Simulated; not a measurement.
Computed results, one entry a study.

```json
{"subject": "Simulated STM of Cu(111)-(2x1)-Au surface alloy", "lattice_ang": [[5.1053, 0.0, 0.0], [1.2763, 2.2107, 0.0], [0.0, 0.0, 23.6167]], "atoms": [["Cu", 0.0, 0.0, 0.3599], ["Cu", 0.5, 0.0, 0.3599], ["Cu", 0.1667, 0.3333, 0.4482], ["Cu", 0.6667, 0.3333, 0.4482], ["Cu", 0.3332, 0.6668, 0.5361], ["Cu", 0.8337, 0.6663, 0.5357], ["Cu", 0.9995, 0.0005, 0.6253], ["Au", 0.4997, 0.0003, 0.6374]], "method": "plane-wave DFT, PBE, built-in PAW; Tersoff-Hamann images (and 1 further level or step)", "program": "unnamed code", "settings_of_one_run": "cutoff 420 eV, 12×30×1 k-mesh, Fermi-Dirac occupations, smearing width 0.05 eV, surface Cu(111)-(2x1)-Au surface alloy, biases (-0.1, -0.5, -1, 0.1, 0.5, 1) V, heights (3.5) Å, PAW set soft 2", "cost": "4 runs, 5.2 min in all on 4 threads of Arm Neoverse V1, shared host (the runs of this entry)", "notes": "The program’s warnings: symmetry narrowed by mesh and xc potential rough in thin density. Windows of 0.1 eV or less hold few states of the mesh, so their images are sensitive to sampling. The in-plane cell was held at the value typed in, not relaxed. Spin-orbit coupling is left out, which matters for the bands of elements this heavy.", "results": {"work_function": "5.04 eV", "filled_states_sample_bias_minus_0p1_v_setpoint_the_mean_density_at_3p5_a": "corrugation 0.18 Å, highest over Au", "filled_states_sample_bias_minus_0p5_v_setpoint_the_mean_density_at_3p5_a": "corrugation 0.19 Å, highest over Au", "filled_states_sample_bias_minus_1_v_setpoint_the_mean_density_at_3p5_a": "corrugation 0.18 Å, highest over Au", "empty_states_sample_bias_plus_0p1_v_setpoint_the_mean_density_at_3p5_a": "corrugation 0.15 Å, highest over Au", "empty_states_sample_bias_plus_0p5_v_setpoint_the_mean_density_at_3p5_a": "corrugation 0.18 Å, highest over Au", "empty_states_sample_bias_plus_1_v_setpoint_the_mean_density_at_3p5_a": "corrugation 0.20 Å, highest over Au"}}
```

[Logs are printed without paths, hosts, clocks, repeated set-up lines and the standing remarks that a program may print on its own settings, such as how far it seeks lower states.]

[Hosts, paths, dates, database ids (printed as entryN), source tags and the programs' standing remarks are cut or masked in the printed files.]
